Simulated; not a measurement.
## Electron–phonon scattering in TiCuAg in the AlB2 type

Wanted: the electron–phonon coupling λ, α²F(ω) and the phonon-limited resistivity of TiCuAg in the AlB2 type, on meshes from cheap to dear.

Program: an electronic-structure code. Level of theory: DFT PBEsol, scalar-relativistic, plane waves, PAW; PAW set soft_1. Results are calculated unless marked as measured.

The structure was built from a prototype and need not be the compound's stable phase.

## (1) The structure

Symmetry: P-6m2, No. 187, hexagonal system. Conventional cell: a = 3.712 Å, b = 3.712 Å, c = 3.898 Å, α = 90.00°, β = 90.00°, γ = 120.00°. Nearest to Ti lie 6 Cu at 2.90 Å and 6 Ag at 2.90 Å. Nearest to Cu lie 3 Ag at 2.14 Å and 6 Ti at 2.90 Å. Ag has 3 Cu at 2.14 Å and 6 Ti at 2.90 Å nearest. Farther neighbours are not listed.

## (2) Rough relaxation

The start is far from rest, so a relaxation with loose thresholds does the first part.

File input.yaml:

```yaml
crystal:
  lattice:
    - [3.71224, 0.0, 0.0]
    - [-1.85612, 3.2149, 0.0]
    - [0.0, 0.0, 3.89786]
  atoms:
    - { symbol: Ti, position: [0.0, 0.0, 0.0] }
    - { symbol: Cu, position: [0.33333333, 0.66666667, 0.5] }
    - { symbol: Ag, position: [0.66666667, 0.33333333, 0.5] }
kpoints:
  mp_grid: { grid: [6, 6, 6] }
hamiltonian:
  xc: pbesol
  pseudopotentials: { kind: paw, paw: { folder: soft_1 }, xc_functional: pbe }
scf:
  occupations: { method: gaussian, width: 0.1 }
output:
  forces: true
  stress: true
  eigenvalues: true
relax:
  adjacent_minimum: "off"
  f_tol: 0.05
  max_steps: 80
  cell: { stress_tol: 0.5 }
```

Started as:

```bash
> dft run input.yaml --threads 4 --pin off --max-ram 12288MiB --backend cpu --events-out ev --progress --plain --runs-dir out
```

Numbers of over 12 decimals in the logs are rounded to 6 here.

What it wrote:

```text
The last accepted step is kept in <dir> (removed where the run ends without a failure and the disk answers)
Engine: dft, aarch64-unknown-linux-gnu
Pseudopotentials: kind: paw
Pseudopotential: Ti, paw, valence charge 12, recommended cutoff 420 eV (normal), soft_1/Ti.paw
Pseudopotential: Cu, paw, valence charge 19, recommended cutoff 420 eV (normal), soft_1/Cu.paw
Pseudopotential: Ag, paw, valence charge 19, recommended cutoff 420 eV (normal), soft_1/Ag.paw
Functional definition: PBEsol
  exchange = pbesol_x
  correlation = pbesol_c
Crystal: 3 atoms, lattice volume = 46.519 Å³
Basis set: ecut = 420 eV, 913 PW (Γ), exchange–correlation on 50×50×54 points (8 copies of the dense FFT grid, shifted against one another)
Bands: 30, of which v1, the nominal top of the filled ones, is band 25 counted from 1 (24 counted from 0)
Symmetry: 12 space group operations
Space group: P-6m2 (ITA 187), of the structure as read, at distance tolerance 3.6e-5 Å
k-points: 28 of 216 (time reversal used)
Non-local potential: Ti, projectors of the file, l = 0: 3, l = 1: 2, l = 2: 3, l = 3: 1
Non-local potential: Cu, projectors of the file, l = 0: 3, l = 1: 2, l = 2: 3, l = 3: 1
Non-local potential: Ag, projectors of the file, l = 0: 3, l = 1: 2, l = 2: 2, l = 3: 1
PAW form: soft (Blöchl's): semilocal exchange-correlation on the pseudo side does not see the compensation charge
PAW frozen core: Ti, regenerated for the run's functional, and the local potential with it (the file was generated under x = pbe(κ = 0.804, μ = 0.219515), c = pbe(β = 0.066725))
PAW frozen core: Cu, regenerated for the run's functional, and the local potential with it (the file was generated under x = pbe(κ = 0.804, μ = 0.219515), c = pbe(β = 0.066725))
PAW frozen core: Ag, regenerated for the run's functional, and the local potential with it (the file was generated under x = pbe(κ = 0.804, μ = 0.219515), c = pbe(β = 0.066725))
PAW one-centre angular grid: Ti, 590 points (default); XC on 64 Gauss nodes
PAW one-centre angular grid: Cu, 590 points (default); XC on 64 Gauss nodes
PAW one-centre angular grid: Ag, 590 points (default); XC on 64 Gauss nodes
Initial density: superposition of atomic densities (chi_scale 0.1, normalization cell, long waves kept (reshape's long-wave potential 0.00 eV rms))
Initial wavefunctions: pseudopotential atomic-orbital guess
Functional: x = pbesol(κ = 0.804, μ = 0.123457), c = pbesol(β = 0.046)
SCF iter   1: F=—  HF=-16589.201608 eV  |F-HF|=—  |Δ(HF+E_count)|=         —  Δρ=6.17e-1  dr2=1.79e2  ethr=3.10e-3  ⟨swp⟩=3.4  Hψ=2636  notcnv=0
preconditioner: auto → Kerker (q_TF=auto, 2.761 Å⁻¹)  [metal: Δε(μ)=0.013 eV  Ē_g=4.348 eV  σ=0.100 eV  W_gap=0.07  n_scr=20 (ndim 8)  ℏωp=27.8 eV  f_vac=0.000  D(μ)=11.59/eV (n_scr^D=224)]
SCF iter   2: F=—  HF=-16584.392016 eV  |F-HF|=—  |Δ(HF+E_count)|=    4.81e0  Δρ=3.30e-1  dr2=5.82e1  ethr=3.10e-3  ⟨swp⟩=2.0  Hψ=1848  notcnv=0
SCF iter   3: F=—  HF=-16582.538548 eV  |F-HF|=—  |Δ(HF+E_count)|=    1.85e0  Δρ=1.06e-1  dr2=6.81e0  ethr=3.10e-3  ⟨swp⟩=2.0  Hψ=1284  notcnv=0
SCF iter   4: F=—  HF=-16582.159913 eV  |F-HF|=—  |Δ(HF+E_count)|=   3.79e-1  Δρ=4.69e-2  dr2=1.49e0  ethr=3.10e-3  ⟨swp⟩=2.0  Hψ=1135  notcnv=0
SCF iter   5: F=—  HF=-16582.044120 eV  |F-HF|=—  |Δ(HF+E_count)|=   1.16e-1  Δρ=2.10e-2  dr2=3.05e-1  ethr=2.97e-3  ⟨swp⟩=1.5  Hψ=908  notcnv=0  defer=2
SCF iter   6: F=—  HF=-16582.013800 eV  |F-HF|=—  |Δ(HF+E_count)|=   3.03e-2  Δρ=6.76e-3  dr2=2.33e-2  ethr=6.09e-4  ⟨swp⟩=1.7  Hψ=1057  notcnv=0  defer=4
SCF iter   7: F=—  HF=-16582.012822 eV  |F-HF|=—  |Δ(HF+E_count)|=   9.78e-4  Δρ=3.40e-3  dr2=6.09e-3  ethr=4.66e-5  ⟨swp⟩=1.0  Hψ=845  notcnv=0  defer=4
SCF iter   8: F=—  HF=-16582.012061 eV  |F-HF|=—  |Δ(HF+E_count)|=   7.61e-4  Δρ=6.48e-4  dr2=2.22e-4  ethr=1.22e-5  ⟨swp⟩=1.4  Hψ=855  notcnv=0  defer=4
SCF iter   9: F=—  HF=-16582.012055 eV  |F-HF|=—  |Δ(HF+E_count)|=   6.24e-6  Δρ=1.83e-4  dr2=1.03e-5  ethr=4.44e-7  ⟨swp⟩=2.0  Hψ=1023  notcnv=0  defer=4
SCF iter  10: F=—  HF=-16582.012052 eV  |F-HF|=—  |Δ(HF+E_count)|=   3.17e-6  Δρ=9.87e-5  dr2=6.92e-6  ethr=2.07e-8  ⟨swp⟩=2.2  Hψ=1333  notcnv=0  defer=4
SCF iter  11: F=—  HF=-16582.012051 eV  |F-HF|=—  |Δ(HF+E_count)|=   8.63e-7  Δρ=4.10e-5  dr2=6.62e-7  ethr=1.38e-8  ⟨swp⟩=2.2  Hψ=1296  notcnv=0  defer=4
SCF iter  12: F=-16582.012051 eV  HF=-16582.012051 eV  |F-HF|=1.72e-8  |Δ(HF+E_count)|=   1.50e-7  Δρ=6.46e-6  dr2=1.77e-8  ethr=2.00e-10  ⟨swp⟩=4.7  Hψ=2841  notcnv=0
SCF 1 converged in 12 iterations: F = -16582.012051 eV  dr2 = 1.77e-8
  greatest PAW one-centre occupation: 1.002 electrons in one spin orbital (limit 2), on the Ag atom at site 2 (counted from 0), in its partial waves of l = 0
relax step   1: F+E_penalty+E_count = -16582.01205082 eV  Δ(F+E_penalty+E_count) = +0.000e0 eV  max|allowed force component| = 1.388e-16 eV/Å  Δτ_max = 0.0000 Å  P = +24.501 GPa  Ω = 46.519 Å³  (12 SCF iters, dr2 threshold 1.00e-7 eV, accepted)
Crystal: 3 atoms, lattice volume = 49.584 Å³
Basis set: ecut = 420 eV, 949 PW (Γ), exchange–correlation on 50×50×54 points (8 copies of the dense FFT grid, shifted against one another)
Initial density: handed on by an earlier stage of this run
Initial wavefunctions: those handed on with the density
iter 1 solved again at ethr=3.87e-4 eV; its pass at ethr=3.10e-3 eV (dr2=1.94e-1 eV) is discarded
SCF iter   1: F=—  HF=-16583.010255 eV  |F-HF|=—  |Δ(HF+E_count)|=         —  Δρ=1.63e-2  dr2=1.93e-1  ethr=3.87e-4  ⟨swp⟩=1.0  Hψ=4610  notcnv=0
preconditioner: auto → Kerker (q_TF=auto, 2.732 Å⁻¹)  [metal: Δε(μ)=0.032 eV  Ē_g=5.538 eV  σ=0.100 eV  W_gap=0.18  n_scr=20 (ndim 8)  ℏωp=26.9 eV  f_vac=0.000  D(μ)=3.66/eV (n_scr^D=40)]
SCF iter   2: F=—  HF=-16582.989635 eV  |F-HF|=—  |Δ(HF+E_count)|=   2.06e-2  Δρ=5.87e-3  dr2=3.75e-2  ethr=3.85e-4  ⟨swp⟩=1.6  Hψ=864  notcnv=0
SCF iter   3: F=—  HF=-16582.984128 eV  |F-HF|=—  |Δ(HF+E_count)|=   5.51e-3  Δρ=3.17e-3  dr2=7.16e-3  ethr=7.50e-5  ⟨swp⟩=2.0  Hψ=1045  notcnv=0
SCF iter   4: F=—  HF=-16582.983152 eV  |F-HF|=—  |Δ(HF+E_count)|=   9.76e-4  Δρ=1.72e-3  dr2=1.08e-3  ethr=1.43e-5  ⟨swp⟩=2.0  Hψ=1062  notcnv=0
SCF iter   5: F=—  HF=-16582.982956 eV  |F-HF|=—  |Δ(HF+E_count)|=   1.96e-4  Δρ=5.61e-4  dr2=1.11e-4  ethr=2.16e-6  ⟨swp⟩=2.1  Hψ=1171  notcnv=0
SCF iter   6: F=—  HF=-16582.982911 eV  |F-HF|=—  |Δ(HF+E_count)|=   4.48e-5  Δρ=1.67e-4  dr2=1.76e-5  ethr=2.22e-7  ⟨swp⟩=2.0  Hψ=1356  notcnv=0
SCF iter   7: F=—  HF=-16582.982913 eV  |F-HF|=—  |Δ(HF+E_count)|=   2.11e-6  Δρ=9.72e-5  dr2=4.95e-6  ethr=3.53e-8  ⟨swp⟩=2.0  Hψ=1189  notcnv=0
[...]
[... from here on, the SCF cycles and remarks between the steps are left out ...]
relax step   4: F+E_penalty+E_count = -16583.87207165 eV  Δ(F+E_penalty+E_count) = -3.967e-1 eV  max|allowed force component| = 4.722e-17 eV/Å  Δτ_max = 0.0000 Å  P = +0.535 GPa  Ω = 48.626 Å³  energy of the carried Pulay correction = -1.838e-3 eV  (8 SCF iters, dr2 threshold 3.00e-7 eV, accepted)
relax step   5: F+E_penalty+E_count = -16584.20813803 eV  Δ(F+E_penalty+E_count) = -3.361e-1 eV  max|allowed force component| = 4.944e-17 eV/Å  Δτ_max = 0.0000 Å  P = +0.014 GPa  Ω = 47.334 Å³  energy of the carried Pulay correction = -1.275e-3 eV  (8 SCF iters, dr2 threshold 3.00e-7 eV, accepted)
relax step   6: F+E_penalty+E_count = -16584.50002389 eV  Δ(F+E_penalty+E_count) = -2.919e-1 eV  max|allowed force component| = 4.992e-17 eV/Å  Δτ_max = 0.0000 Å  P = +0.309 GPa  Ω = 45.803 Å³  energy of the carried Pulay correction = -5.441e-4 eV  (8 SCF iters, dr2 threshold 3.00e-7 eV, accepted)
relax step   7: F+E_penalty+E_count = -16584.75609494 eV  Δ(F+E_penalty+E_count) = -2.561e-1 eV  max|allowed force component| = 8.789e-17 eV/Å  Δτ_max = 0.0000 Å  P = +1.161 GPa  Ω = 44.189 Å³  energy of the carried Pulay correction = +2.714e-4 eV  (7 SCF iters, dr2 threshold 3.00e-7 eV, accepted)
relax step   8: F+E_penalty+E_count = -16584.83693796 eV  Δ(F+E_penalty+E_count) = -8.084e-2 eV  max|allowed force component| = 2.159e-17 eV/Å  Δτ_max = 0.0000 Å  P = -5.833 GPa  Ω = 45.147 Å³  energy of the carried Pulay correction = -5.187e-4 eV  (7 SCF iters, dr2 threshold 3.00e-7 eV, accepted)
relax step   9: F+E_penalty+E_count = -16584.86829711 eV  Δ(F+E_penalty+E_count) = -3.136e-2 eV  max|allowed force component| = 5.705e-17 eV/Å  Δτ_max = 0.0000 Å  P = +0.887 GPa  Ω = 43.238 Å³  energy of the carried Pulay correction = +6.797e-4 eV  (7 SCF iters, dr2 threshold 3.00e-7 eV, accepted)
relax step  10: F+E_penalty+E_count = -16584.86884119 eV  Δ(F+E_penalty+E_count) = -5.441e-4 eV  max|allowed force component| = 8.481e-18 eV/Å  Δτ_max = 0.0000 Å  P = +0.031 GPa  Ω = 43.471 Å³  energy of the carried Pulay correction = +5.336e-4 eV  (6 SCF iters, dr2 threshold 3.00e-7 eV, accepted)
relax step  11: F+E_penalty+E_count = -16584.92433588 eV  Δ(F+E_penalty+E_count) = -5.549e-2 eV  max|allowed force component| = 6.168e-18 eV/Å  Δτ_max = 0.0000 Å  P = +2.180 GPa  Ω = 43.471 Å³  stress off target by 3.24e0 GPa  SCF on the basis re-selected at this cell (its energy is not comparable with the rows above)  (7 SCF iters)
relax step  12: F+E_penalty+E_count = -16584.93244157 eV  Δ(F+E_penalty+E_count) = -8.106e-3 eV  max|allowed force component| = 4.973e-17 eV/Å  Δτ_max = 0.0000 Å  P = +0.578 GPa  Ω = 43.919 Å³  energy of the carried Pulay correction = -2.360e-4 eV  (6 SCF iters, dr2 threshold 3.00e-7 eV, accepted)
relax step  13: F+E_penalty+E_count = -16584.93328458 eV  Δ(F+E_penalty+E_count) = -8.430e-4 eV  max|allowed force component| = 2.313e-17 eV/Å  Δτ_max = 0.0000 Å  P = +0.073 GPa  Ω = 44.067 Å³  energy of the carried Pulay correction = -3.145e-4 eV  (6 SCF iters, dr2 threshold 3.00e-7 eV, accepted)
iter 1 solved again at ethr=1.88e-8 eV; its pass at ethr=3.10e-3 eV (dr2=9.42e-6 eV) is discarded
SCF iter   1: F=—  HF=-16584.933553 eV  |F-HF|=—  |Δ(HF+E_count)|=         —  Δρ=6.20e-4  dr2=3.58e-6  ethr=1.88e-8  ⟨swp⟩=3.0  Hψ=5109  notcnv=0
preconditioner: auto → none  [metal: Δε(μ)=0.033 eV  Ē_g=5.911 eV  σ=0.100 eV  W_gap=0.18  n_scr=8 (ndim 8)  ℏωp=28.5 eV  f_vac=0.000  D(μ)=3.08/eV (n_scr^D=32)]
SCF iter   2: F=—  HF=-16584.933586 eV  |F-HF|=—  |Δ(HF+E_count)|=   3.29e-5  Δρ=3.10e-4  dr2=9.13e-7  ethr=7.15e-9  ⟨swp⟩=1.0  Hψ=840  notcnv=0
SCF iter   3: F=—  HF=-16584.933599 eV  |F-HF|=—  |Δ(HF+E_count)|=   1.28e-5  Δρ=1.53e-5  dr2=5.45e-8  ethr=1.83e-9  ⟨swp⟩=1.0  Hψ=840  notcnv=0
iter 4 did not close the SCF: its close was put off for the readings that it lacked (scf_convergence_deferred on its scf_iter line)
SCF iter   4: F=-16584.933599 eV  HF=-16584.933599 eV  |F-HF|=2.15e-10  |Δ(HF+E_count)|=   8.45e-9  Δρ=1.23e-6  dr2=3.77e-10  ethr=1.09e-10  ⟨swp⟩=2.0  Hψ=1141  notcnv=0
iter 5 did not close the SCF: its close was put off for the readings that it lacked (scf_convergence_deferred on its scf_iter line)
SCF iter   5: F=-16584.933599 eV  HF=-16584.933599 eV  |F-HF|=2.18e-11  |Δ(HF+E_count)|=  4.00e-11  Δρ=3.85e-7  dr2=4.32e-11  ethr=1.00e-12  ⟨swp⟩=2.0  Hψ=1108  notcnv=0
SCF iter   6: F=-16584.933599 eV  HF=-16584.933599 eV  |F-HF|=0.00e0  |Δ(HF+E_count)|=  3.64e-12  Δρ=1.24e-7  dr2=3.22e-12  ethr=1.00e-12  ⟨swp⟩=1.6  Hψ=1811  notcnv=0
SCF 14 converged in 6 iterations: F = -16584.933599 eV  dr2 = 3.22e-12
relax step  14: F+E_penalty+E_count = -16584.93359854 eV  Δ(F+E_penalty+E_count) = -3.140e-4 eV  max|allowed force component| = 2.930e-17 eV/Å  Δτ_max = 0.0000 Å  P = +0.067 GPa  Ω = 44.067 Å³  stress off target by 9.67e-2 GPa  SCF on the basis re-selected at this cell (its energy is not comparable with the rows above)  (6 SCF iters)
basis re-selected at this cell: Δ(F+E_penalty+E_count) = -3.140e-4 eV, ΔP = -0.006 GPa vs the last step (what re-selecting the basis moved, of the pressure what is left beyond the Pulay correction that the steps carried, after the strain that the cell walked since its last selection, with what the two solves' SCF thresholds leave and, on support functions, any second-order correction that the steps lacked; it is no m [...]
SCF converged after 6 iterations
Free energy (F): -16584.933599 eV
Harris-Foulkes:  -16584.933599 eV  (|F-HF|=0.00e0)
Internal energy: -16584.918201 eV  (E = F + TS)
E sigma→0 (E₀):  -16584.925900 eV
Entropy (-TS):   -0.015398 eV (-5.133 meV/atom)
Fermi energy:    16.373010 eV
--- Per-component energies (eV) ---
  E_band       = -753.049562
  E_kinetic    = 1010.830060
  E_local      = -7849.699108  (includes V_loc(G=0)·N_el)
  E_nonlocal   = 983.634638
  E_hartree    = 3472.731872
  E_xc         = -343.609104
  E_vxc        = -437.075308  (∫ρ·V_xc dr)
  E_paw        = -6679.604903  (= ΣΔE_a)
  E_vpaw       = -1406.204905  (= ΣTr[D̂ρ^β])
  E_aug_tail   = 0.001260  (compensation charges beyond the density's cutoff)
  E_ewald      = -7179.871244
  E_core_change = 0.668327  (= ΣΔE_core)
  E_smearing   = -0.015398  (= −TS)
  E_closure    = -0.000000  (closes the sum)
  Σ components = -16584.933599   (vs F -16584.933599, Δ=0.00e0)
--- Forces (eV/Å), atoms counted from 1 ---
  atom   1  Ti     0.00000000     0.00000000     0.00000000
  atom   2  Cu     0.00000000    -0.00000000     0.00000000
  atom   3  Ag     0.00000000     0.00000000    -0.00000000
  max |Σ_I F_I| component: 9.25e-18 eV/Å
--- Stress (GPa, compression-positive) ---
        0.051977       0.000000       0.000000
        0.000000       0.051977       0.000000
        0.000000       0.000000       0.096735
  P = ⅓ Tr σ = 0.0669 GPa (0.669 kbar)
--- Band table (eV; the first three rows and the last of 28) ---
  k-point 0: bands = [... 21 lower, 14.0953, 14.0953, 15.4826, 15.4826, 15.5086, 19.1386, 19.1386, 21.3717, ... 1 higher]
  k-point 1: bands = [... 21 lower, 13.8416, 13.8416, 16.2805, 16.2805, 16.2909, 18.2743, 18.2743, 21.6282, ... 1 higher]
  k-point 2: bands = [... 21 lower, 13.4440, 13.9856, 17.2615, 17.2615, 17.5996, 17.5996, 17.6447, 21.8743, ... 1 higher]
  k-point 27: bands = [... 21 lower, 14.2050, 15.5084, 15.6900, 16.4369, 16.6370, 18.0353, 19.2084, 19.9406, ... 1 higher]
--- Relaxed structure (12 steps of the walk, 12 accepted, 2 SCFs on fresh bases) ---
  F+E_penalty+E_count = -16584.93359854 eV   max|allowed force component| = 2.930e-17 eV/Å   (the final SCF, on the basis selected at the relaxed cell)
  cell:  # Å, volume = 44.0668 Å³
    - [4.393526, 3.781880814445308e-17, 9.629988884024261e-18]
    - [-2.196763, 3.804906, -4.8149944420121266e-18]
    - [1.0111499873492505e-17, 0, 2.636054]
  atoms:
    - { symbol: Ti, position: [0, 0, 0] }
    - { symbol: Cu, position: [0.333333, 0.666667, 0.5] }
    - { symbol: Ag, position: [0.666667, 0.333333, 0.5] }
```

Run time: 19 s. Hardware: 4 threads of Arm Neoverse V1, shared host; peak memory 0.4 GiB; 70 s of CPU time.

Step by step:

| step | energy less that of the first step (eV) | largest force component (eV/Å) | pressure (GPa) | volume (Å³) |
| --- | --- | --- | --- | --- |
| 1 | 0.0000 | 0.0000 | 24.50 | 46.52 |
| 2 | -0.9709 | 0.0000 | 7.08 | 49.58 |
| 3 | -1.4633 | 0.0000 | 2.60 | 49.47 |
| 4 | -1.8600 | 0.0000 | 0.53 | 48.63 |
| 5 | -2.1961 | 0.0000 | 0.01 | 47.33 |
| 6 | -2.4880 | 0.0000 | 0.31 | 45.80 |
| 7 | -2.7440 | 0.0000 | 1.16 | 44.19 |
| 8 | -2.8249 | 0.0000 | -5.83 | 45.15 |
| 9 | -2.8562 | 0.0000 | 0.89 | 43.24 |
| 10 | -2.8568 | 0.0000 | 0.03 | 43.47 |
| 11* | -2.9123 | 0.0000 | 2.18 | 43.47 |
| 12 | -2.9204 | 0.0000 | 0.58 | 43.92 |
| 13 | -2.9212 | 0.0000 | 0.07 | 44.07 |
| 14* | -2.9215 | 0.0000 | 0.07 | 44.07 |

Relaxation steps marked * repeat the geometry before them on a plane-wave basis chosen anew for their cell, so energy and pressure can jump there.

The run keeps the 12 symmetry operations that it works with, so distortions that break them were not tested.

| cell as run | before | after | change |
| --- | --- | --- | --- |
| a (Å) | 3.712 | 4.394 | +18.4 % |
| b (Å) | 3.712 | 4.394 | +18.4 % |
| c (Å) | 3.898 | 2.636 | -32.4 % |
| volume (Å³/atom) | 15.51 | 14.69 | -5.3 % |

Final coordinates:

```xyz
3
Lattice="4.3935 0.0000 0.0000 -2.1968 3.8049 0.0000 0.0000 0.0000 2.6361" Properties=species:S:1:pos:R:3 pbc="T T T"
Ti    0.0000    0.0000    0.0000
Cu    0.0000    2.5366    1.3180
Ag    2.1968    1.2683    1.3180
```

Numbers from this step:

```yaml
pressure: 0.06690 GPa
volume_per_atom: 14.69 Å³/atom
metallic_on_mesh: yes
gap_on_the_k_mesh: 0 eV
```

The largest force is now zero by symmetry and the largest stress component 0.097 GPa.

## (3) Relaxation

Lattice constant and positions set the bands and the force constants, so the cell is relaxed first.

input.yaml, the sections that differ from step 2:

```yaml
crystal:
  lattice:
    - [4.3935264615, 0.0, 0.0]
    - [-2.1967632307, 3.8049055278, 0.0]
    - [0.0, 0.0, 2.6360541833]
  atoms:
    - { symbol: Ti, position: [0.0, 0.0, 0.0] }
    - { symbol: Cu, position: [0.3333333333, 0.6666666667, 0.5] }
    - { symbol: Ag, position: [0.6666666667, 0.3333333333, 0.5] }
kpoints:
  mp_grid: { grid: [9, 9, 12] }
relax:
  adjacent_minimum: "off"
  f_tol: 0.005
  max_steps: 80
  cell: { stress_tol: 0.05 }
# hamiltonian, scf, output: as in step 2
```

What it wrote:

```text
[the first part of the log is left out]
  E_paw        = -6679.485861  (= ΣΔE_a)
  E_vpaw       = -1406.010563  (= ΣTr[D̂ρ^β])
  E_aug_tail   = 0.001297  (compensation charges beyond the density's cutoff)
  E_ewald      = -7183.650535
  E_core_change = 0.668327  (= ΣΔE_core)
  E_smearing   = -0.010324  (= −TS)
  E_closure    = -0.000000  (closes the sum)
  Σ components = -16584.979266   (vs F -16584.979266, Δ=0.00e0)
[...]
--- Stress (GPa, compression-positive) ---
       -0.042753       0.000000      -0.000000
        0.000000      -0.042753      -0.000000
       -0.000000      -0.000000      -0.014794
  P = ⅓ Tr σ = -0.0334 GPa (-0.334 kbar)
--- Band table (eV; the first three rows and the last of 84) ---
[...]
--- Relaxed structure (3 steps of the walk, 3 accepted, 1 SCFs on fresh bases) ---
[...]
cell:  # Å, volume = 43.9980 Å³
    - [4.400684, -2.8914593511162398e-11, -2.582748069677485e-19]
    - [-2.200342, 3.811104, 1.2913740348240426e-19]
    - [-1.5496125750454556e-19, 0, 2.623385]
  atoms:
    - { symbol: Ti, position: [0, 0, 0] }
    - { symbol: Cu, position: [0.333333, 0.666667, 0.5] }
    - { symbol: Ag, position: [0.666667, 0.333333, 0.5] }
```

Wall time 15 s (4 threads); peak memory 0.45 GiB.

Relaxation path:

| step | energy less that of the first step (eV) | largest force component (eV/Å) | pressure (GPa) | volume (Å³) |
| --- | --- | --- | --- | --- |
| 1 | 0.0000 | 0.0000 | -0.22 | 44.07 |
| 2 | -0.0009 | 0.0000 | 0.03 | 43.98 |
| 3 | -0.0009 | 0.0000 | -0.03 | 44.00 |
| 4 | -0.0009 | 0.0000 | -0.03 | 44.00 |

The log counts 1 steps on a newly chosen plane-wave basis, not all of them marked here; energy and pressure can jump at such steps.

| conventional cell, symmetrised | before | after | change |
| --- | --- | --- | --- |
| a (Å) | 4.394 | 4.401 | +0.2 % |
| b (Å) | 4.394 | 4.401 | +0.2 % |
| c (Å) | 2.636 | 2.623 | -0.5 % |
| volume (Å³/atom) | 14.69 | 14.67 | -0.2 % |

Final coordinates:

```cif
data_structure
_symmetry_space_group_name_H-M 'P 1'
_symmetry_Int_Tables_number 1
_cell_length_a 4.4007
_cell_length_b 4.4007
_cell_length_c 2.6234
_cell_angle_alpha 90.000
_cell_angle_beta 90.000
_cell_angle_gamma 120.000
_cell_volume 44.00
loop_
_atom_site_label
_atom_site_type_symbol
_atom_site_fract_x
_atom_site_fract_y
_atom_site_fract_z
_atom_site_occupancy
Ti1 Ti 0.00000 0.00000 0.00000 1
Cu2 Cu 0.33333 0.66667 0.50000 1
Ag3 Ag 0.66667 0.33333 0.50000 1
```

Numbers from this step:

| Quantity | Value |
| --- | --- |
| pressure | -0.03343 GPa |
| volume per atom | 14.67 Å³/atom |

The largest force is now zero by symmetry and the largest stress component 0.043 GPa.

(Continued in part 2 of 5.)

[Logs are printed without paths, hosts, clocks, repeated set-up lines and the standing remarks that a program may print on its own settings, such as how far it seeks lower states.]

[Hosts, paths, dates, database ids (printed as entryN), source tags and the programs' standing remarks are cut or masked in the printed files.]
